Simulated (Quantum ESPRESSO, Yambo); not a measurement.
# TeWS (1T monolayer (Janus)): G0W0 with Yambo, start to end, part 3 of 3

How does a plane-wave GW calculation on TeWS (1T monolayer (Janus)) run from the first input to the gap?

Quantum ESPRESSO 7.5 and Yambo 5.3.0; PBE and many-body steps on it, plane waves. Known limits of the many-body steps: not at the basis limit.

So far. Step 3 (Bands along the symmetry lines): The gap is 0.198 eV, as in the run before at this level. Step 4 (Empty states on the mesh, 6×6×1 mesh, 144 bands): On this mesh the gap is 0.241 eV. The earlier step found 0.198 eV, so this mesh misses an edge.

**6. Screening and self-energy, 6×6×1 mesh, 144 bands, screening to 74.8 eV**

Now the one-shot GW correction: screening in the RPA, then the self-energy of the levels asked for.

This step: G0W0 on PBE with spin-orbit coupling, plane waves, norm-conserving pseudopotentials.

File gw3.in:

```
HF_and_locXC
gw0
dyson
ppa
em1d
rim_cut
rim_w
RandQpts= 3000000
RandGvec= 100 RL
CUTGeo= "slab z"
RandGvecW= 9 RL
EXXRLvcs= 88 Ry
VXCRLvcs= 352 Ry
Chimod= "HARTREE"
% BndsRnXp
 1 | 144 |
%
NGsBlkXp= 5.5 Ry
% LongDrXp
 1 | 1 | 0 |
%
% GbndRnge
 1 | 144 |
%
DysSolver= "n"
ExtendOut
PPAPntXp= 27.21138 eV
% QPkrange
 7 | 7 | 41 | 48 |
 5 | 5 | 41 | 48 |
 1 | 1 | 41 | 48 |
%
```

On the command line:

```bash
$ OMP_NUM_THREADS=1 mpirun -n 4 yambo -F gw3.in -J gw3 -C gw3 > gw3.log
```

The log of the run:

```text
 Yambo, version 5.3.0

 [02] CORE Variables Setup
 =========================

  [... cell, symmetries and grids as in the set-up ...]

  [02.05] Energies & Occupations
  ==============================

  [X] === General ===
  [X] Electronic Temperature                        :  0.000000  0.000000 [eV K]
  [X] Bosonic    Temperature                        :  0.000000  0.000000 [eV K]
  [X] Finite Temperature mode                       : no
  [X] El. density                                   :  0.28642E+24 [cm-3]
  [X] Fermi Level                                   :  3.074376 [eV]

  [X] === Gaps and Widths ===
  [X] Conduction Band Min                           :  0.240566 [eV]
  [X] Valence Band Max                              :  0.000000 [eV]
  [X] Filled Bands                                  :   44
  [X] Empty Bands                                   :   45  144
  [X] Direct Gap                                    :  0.497221 [eV]
  [X] Direct Gap localized at k                     :   7
  [X] Indirect Gap                                  :  0.240566 [eV]
  [X] Indirect Gap between kpts                     :   7   5
  [X] Last valence band width                       :  0.967615 [eV]
  [X] 1st conduction band width                     :  1.199094 [eV]

 [03] Transferred momenta grid and indexing
 ==========================================

 IBZ Q-points                                      :   7
 BZ  Q-points                                      :   36

 K/Q-points units:
 rlu = crystal or reduced units; cc = cartesian coordinates; iku = interal k-units

 Q [1]          [rlu]:  0.000000  0.000000  0.000000
 Q [2]          [rlu]:  0.12456E-16  0.16667       0.0000
 Q [3]          [rlu]:  0.24912E-16  0.33333       0.0000
 Q [4]          [rlu]: -0.37368E-16 -0.50000       0.0000
 Q [5]          [rlu]:  0.166667  0.166667  0.000000
 Q [6]          [rlu]:  0.166667  0.333333  0.000000
 Q [7]          [rlu]:  0.333333  0.333333  0.000000

 [04] Coloumb potential Random Integration (RIM)
 ===============================================

 Performing RIM of v_slab

  [04.01] RIM initialization
  ==========================

  * Diagonal components only detected *

  8 x (sBL volume)        :  0.053171 [a.u.]
  sBZ random points       :  3000000
  Points outside the sBZ  :  24001124
  RL volume               :  0.239269 [a.u.]
  Integrated volume       :  0.239258 [a.u.]

  [04.02] RIM integrals
  =====================

  Gamma point sphere radius             :  0.045123 [a.u.]
  Points outside the sphere             :  2398760
  [Int_sBZ(q=0) 1/q^2]*(Vol_sBZ)^(-1/3) =:  7.599685
                                 should be <:  7.795600

  Summary of Coulomb integrals for non-metallic bands |Q|[au] RIM/Bare

  Q [1] 0.100000E-4 0.974869 * Q [2] 0.192175 1.055569
  Q [5] 0.332856 1.038406 * Q [3] 0.384349 1.031464
  Q [6] 0.508446 1.019467 * Q [4] 0.576524 1.015540
  Q [7] 0.665713 1.011492
  Non-periodic chartesian directions : none
  Optical renormalization            :  30.23562 [au]
  Polarizability dimension           : length

 [05] Coloumb potential CutOffslab
 =================================

 Cut directionsZ
 Slab Cutoff:Z
 Symmetry test passed : yes

 [06] Dipoles
 ============

  [06.01] Setup: observables and procedures
  =========================================

  [WARNING] [x,Vnl] slows the Dipoles computation. To neglect it rename the ns.kb_pp file

 [07] Dynamic Dielectric Matrix (PPA)
 ====================================

 [WR./gw3//ndb.pp]---------------------------------------------------------------
  Brillouin Zone Q/K grids (IBZ/BZ)                :    7   36    7   36
  RL vectors                                       :  17659 [WF]
  Coulomb cutoff potential                         : slab z
  Electronic Temperature                           :  0.000000 [K]
  Bosonic    Temperature                           :  0.000000 [K]
  PPA    diel. fun.  energies                      : Perdew, Burke & Ernzerhof(X)+Perdew, Burke & Ernzerhof(C)
  wavefunctions                                    : Perdew, Burke & Ernzerhof(X)+Perdew, Burke & Ernzerhof(C)
  Global Gauge                                     : length
  X matrix size                                    :  281
  X band range                                     :    1  144
  X e/h energy range                               : -1.000000 -1.000000 [eV]
  X Time ordering                                  : R
  X Hxc Kernel                                     : HARTREE
  X Drude frequency                                :  0.000000  0.000000
  X poles                                          :  100.0000 [o/o]
  RL vectors in the sum                            :  17659
  [r,Vnl] included                                 : yes
  Field direction                                  :  0.707107E-5  0.707107E-5   0.00000
  BZ energy Double Grid                            : no
  BZ energy DbGd points                            : 0
  BZ Q point size factor                           : -1.000000
  X Optical Averaged directions                    : none

 [08] Local Exchange-Correlation + Non-Local Fock
 ================================================

 [VXC] Plane waves :  115651
 [EXS] Plane waves :  14467

 QP @ state[ 1 ] K range:  1  1
 QP @ state[ 1 ] b range:   41   48
 QP @ state[ 2 ] K range:   5   5
 QP @ state[ 2 ] b range:   41   48
 QP @ state[ 3 ] K range:   7   7
 QP @ state[ 3 ] b range:   41   48

 [xc] Functional : Perdew, Burke & Ernzerhof(X)+Perdew, Burke & Ernzerhof(C)
 [xc] LIBXC used to calculate xc functional
  PP Number of Atomic Species                      :  3
  NLCC RL compoments                               :  115651
  PP Number of Atomic Species                      :  3
  NLCC RL compoments                               :  115651

 [xc] E_xc :  -30.35802 [Ha]
      E_xc :  -60.71605 [Ry]

  Local XC kind (lXC) : Perdew, Burke & Ernzerhof(X)+Perdew, Burke & Ernzerhof(C)
  Non-Local XC kind (nlXC) : Hartree-Fock

  Corrections @ K [1] :  [eV]
 <41|nlXC|41> = -15.92473  0.21041E-17 <41|lXC|41> = -15.92801  0.96921E-17
 <42|nlXC|42> = -15.92473  0.58773E-17 <42|lXC|42> = -15.92800  0.11000E-16
 <43|nlXC|43> = -14.61286  0.41333E-17 <43|lXC|43> = -14.77985  0.94408E-16
 <44|nlXC|44> = -14.61285  0.67079E-17 <44|lXC|44> = -14.77984  0.11801E-15
 <45|nlXC|45> = -11.90445  0.35844E-17 <45|lXC|45> = -14.49112 -0.14936E-16
 <46|nlXC|46> = -11.90445 -0.91418E-18 <46|lXC|46> = -14.49112  0.16964E-16
 <47|nlXC|47> = -11.55944  0.28489E-17 <47|lXC|47> = -14.62077 -0.12884E-16
 <48|nlXC|48> = -11.55944 -0.31493E-17 <48|lXC|48> = -14.62077 -0.27659E-18

  Corrections @ K [5] :  [eV]
 <41|nlXC|41> = -15.70730 -0.50628E-17 <41|lXC|41> = -13.68310  0.000000
 <42|nlXC|42> = -15.38392 -0.17080E-16 <42|lXC|42> = -13.85651 -0.47204E-16
[...]
Corrections @ K [7] :  [eV]
[...]
<44|nlXC|44> = -13.41021  0.56673E-17 <44|lXC|44> = -14.38074  0.59005E-16
 <45|nlXC|45> = -12.52241  0.39370E-17 <45|lXC|45> = -15.43046  0.26552E-16
 <46|nlXC|46> = -12.05944 -0.46154E-17 <46|lXC|46> = -15.67344  0.000000
 <47|nlXC|47> = -11.25354 -0.16477E-17 <47|lXC|47> = -15.74873  0.28323E-15
 <48|nlXC|48> = -11.26785  0.21506E-17 <48|lXC|48> = -15.49857 -0.47204E-16

  [08.01] Hartree-Fock occupations report
  =======================================

  [Hartree-Fock] === General ===
  [Hartree-Fock] Electronic Temperature             :  0.000000  0.000000 [eV K]
  [Hartree-Fock] Bosonic    Temperature             :  0.000000  0.000000 [eV K]
  [Hartree-Fock] Finite Temperature mode            : no
  [Hartree-Fock] El. density                        :  0.28642E+24 [cm-3]
  [Hartree-Fock] Fermi Level                        :  3.074376 [eV]

  [Hartree-Fock] === Gaps and Widths ===
  [Hartree-Fock] Conduction Band Min                :  0.550310 [eV]
  [Hartree-Fock] Valence Band Max                   :  0.970531 [eV]
  [Hartree-Fock] Filled Bands                       :   44
  [Hartree-Fock] Empty Bands                        :   45  144
  [Hartree-Fock] Direct Gap                         :  1.025270 [eV]
  [Hartree-Fock] Direct Gap localized at k          :   6
  [Hartree-Fock] Indirect Gap                       : -0.420221 [eV]
  [Hartree-Fock] Indirect Gap between kpts          :   7   6
  [Hartree-Fock] Last valence band width            :  1.938146 [eV]
  [Hartree-Fock] 1st conduction band width          :  2.888632 [eV]

 [09] Dyson equation: Newton solver
 ==================================

  [09.01] RIM-W interpolation
  ===========================

  [WARNING] RIM-W works only for 2D semiconductors with slab cutoff
  Found compatible q grid: 2D
  q_min[ 1 ]:  0.16667      0.40519E-11   0.0000     [rlu]
   0.166667  0.083333  0.000000 [iku]
  q_min[ 2 ]:  0.12456E-16  0.16667       0.0000     [rlu]
   0.12456E-16  0.16667       0.0000     [iku]
  G-vectors :   9
  G-vectors loaded:   63
  Number of interpolated frequencies:  2

  Evaluating coefficients q = 0
  Evaluating coefficients q = 0

  [09.02] RIM-W integrals
  =======================

  8 x (sBL volume)        :  0.053171 [a.u.]
  sBZ random points       :  3000000
  Points outside the sBZ  :  24001124
  RL volume               :  0.239269 [a.u.]
  Integrated volume       :  0.239258 [a.u.]

  [09.03] RIM integrals
  =====================

  Comparison between head Wc = W - v averages: < Wc > [au] RIM-W/RIM

   < -Wc [Q = 1] > 0.562940E-1 0.235987E-3 * < -Wc [Q = 2] > 0.006107 0.005918
   < -Wc [Q = 3] > 0.001053 0.001031 * < -Wc [Q = 4] > 0.352008E-3 0.348404E-3
   < -Wc [Q = 5] > 0.001542 0.001501 * < -Wc [Q = 6] > 0.495022E-3 0.488665E-3
   < -Wc [Q = 7] > 0.232477E-3 0.230491E-3

  Comparison between head Wc = W - v averages: < Wc > [au] RIM-W/RIM

   < -Wc [G = 1,G`=0] > 0.562940E-1 0.235987E-3 * < -Wc [G = 2,G`=0] >-0.002794 0.000000
   < -Wc [G = 3,G`=0] >-0.002794 0.000000 * < -Wc [G = 4,G`=0] >-0.329369E-4  0.00000
   < -Wc [G = 5,G`=0] >-0.329309E-4  0.00000 * < -Wc [G = 6,G`=0] > 0.197775E-3  0.00000
   < -Wc [G = 7,G`=0] > 0.197770E-3  0.00000 * < -Wc [G = 8,G`=0] >-0.204359E-4  0.00000
   < -Wc [G = 9,G`=0] >-0.204361E-4  0.00000

 [10] G0W0 (W PPA)
 =================

 [  GW  ] Bands range     :    1  144
 [GW/PPA] G damping       :  0.100000 [eV]

 QP @ state[ 1 ] K range:  1  1
 QP @ state[ 1 ] b range:   41   48
 QP @ state[ 2 ] K range:   5   5
 QP @ state[ 2 ] b range:   41   48
 QP @ state[ 3 ] K range:   7   7
 QP @ state[ 3 ] b range:   41   48

  Sc/G bands                                       :    1  144
  Sc/G damping                                     :  0.100000 ev
  Sc bands terminator                              : no
  Sx RL components                                 :  14467

  QP @ state[ 1 ] K range                          :  1  1
  QP @ state[ 1 ] b range                          :   41   48
  QP @ state[ 2 ] K range                          :   5   5
  QP @ state[ 2 ] b range                          :   41   48
  QP @ state[ 3 ] K range                          :   7   7
  QP @ state[ 3 ] b range                          :   41   48
  GF energies kind                                 : Perdew, Burke & Ernzerhof(X)+Perdew, Burke & Ernzerhof(C)
  GF WF`s kind                                     : Perdew, Burke & Ernzerhof(X)+Perdew, Burke & Ernzerhof(C)
  Xs energies kind                                 : Perdew, Burke & Ernzerhof(X)+Perdew, Burke & Ernzerhof(C)
  Xs WF`s kind                                     : Perdew, Burke & Ernzerhof(X)+Perdew, Burke & Ernzerhof(C)

 [14] Game Over & Game summary
```

This step gave:

| Quantity | Value |
| --- | --- |
| G0W0 gap on the points computed | 0.4951 eV |
| starting gap on the mesh | 0.2406 eV |
| k of the valence top | 0.3333, 0.3333, 0 |
| k of the conduction bottom | 0.1667, 0.1667, 0 |
| least direct G0W0 gap on the computed points | 0.7928 eV |
| Z at the valence top | 0.6634 |
| Z at the conduction bottom | 0.6533 |

The gap on the mesh goes from 0.24 eV to 0.50 eV, a correction of +0.25 eV. The start differs from the 0.20 eV found before because the two sample other k points.

Limits: finite bands, cutoff and mesh. v1 is the top filled band, c1 the lowest empty one. Levels before and after the correction, in eV, zero at the valence-band top of each column:

|  | conduction bottom | valence top |
| --- | --- | --- |
| Kohn-Sham | 0.24 | 0.00 |
| G0W0 | 0.50 | 0.00 |

|  | level | energy (eV) |
| --- | --- | --- |
| Kohn-Sham | (0.167 0.167 0) v3 | -1.991 |
| Kohn-Sham | (0.167 0.167 0) v2 | -0.737 |
| Kohn-Sham | (0.167 0.167 0) v1 | -0.566 |
| Kohn-Sham | (0.167 0.167 0) c1 | 0.241 |
| Kohn-Sham | (0.167 0.167 0) c2 | 0.644 |
| Kohn-Sham | (0.167 0.167 0) c3 | 1.320 |
| Kohn-Sham | (0.333 0.333 0) v3 | -3.458 |
| Kohn-Sham | (0.333 0.333 0) v2 | -0.025 |
| Kohn-Sham | (0.333 0.333 0) v1 | 0.000 |
| Kohn-Sham | (0.333 0.333 0) c1 | 0.497 |
| Kohn-Sham | (0.333 0.333 0) c2 | 0.740 |
| Kohn-Sham | (0.333 0.333 0) c3 | 0.979 |
| G0W0 | (0.167 0.167 0) v3 | -2.250 |
| G0W0 | (0.167 0.167 0) v2 | -0.751 |
| G0W0 | (0.167 0.167 0) v1 | -0.579 |
| G0W0 | (0.167 0.167 0) c1 | 0.495 |
| G0W0 | (0.167 0.167 0) c2 | 0.870 |
| G0W0 | (0.167 0.167 0) c3 | 1.676 |
| G0W0 | (0.333 0.333 0) v3 | -3.805 |
| G0W0 | (0.333 0.333 0) v2 | -0.021 |
| G0W0 | (0.333 0.333 0) v1 | 0.000 |
| G0W0 | (0.333 0.333 0) c1 | 0.793 |
| G0W0 | (0.333 0.333 0) c2 | 1.108 |
| G0W0 | (0.333 0.333 0) c3 | 1.397 |

**7. Where the time went**

Times are wall times on the hardware named with each run, good to a factor of about two.

| step | time | memory (GiB) |
| --- | --- | --- |
| ground state | 2.6 min | 1.9 |
| bands along the symmetry lines | 61 s | 1.1 |
| empty states on the mesh | 94 s | 1.8 |

**8. Outcome**

| Property | Result |
| --- | --- |
| PBE gap | 0.20 eV, indirect |
| G0W0 gap on the mesh | 0.50 eV |
| G0W0 gap over the zone (rigid shift) | 0.45 eV |
| GW settings | 6×6×1 mesh, 144 bands, screening to 74.8 eV, Godby-Needs plasmon pole |
| known limits | not at the basis limit |

**Reading.** G0W0 moves the gap on the mesh from 0.24 eV to 0.50 eV (+0.25 eV), with Z of 0.66 and 0.65 at the edges. The mesh misses the band edges by 0.04 eV in all; a rigid shift gives 0.45 eV for the zone. Only 3 of the mesh's irreducible points were corrected, so a valley elsewhere could overtake. The dearest step here is «screening and self-energy». Bands and cutoff are finite, so the gap is not at the basis limit. The miss can reach some tenths of an eV and take either sign; the mesh is an error of its own. In the G0W0 run levels were corrected at 3 k points alone, so a gap called «on the mesh» is the least over those, and an edge elsewhere would be missed.

[Paths, hosts, dates, memory and timing lines, banners, echoed tables and standing remarks are left out of the program output.]

[Logs are printed without paths, hosts, clocks, repeated set-up lines and the standing remarks that a program may print on its own settings, such as how far it seeks lower states.]

[Runs of the session that timed out or met a known fault of the program may be left out.]

[Hosts, paths, dates, database ids (printed as entryN), source tags and the programs' standing remarks are cut or masked in the printed files.]
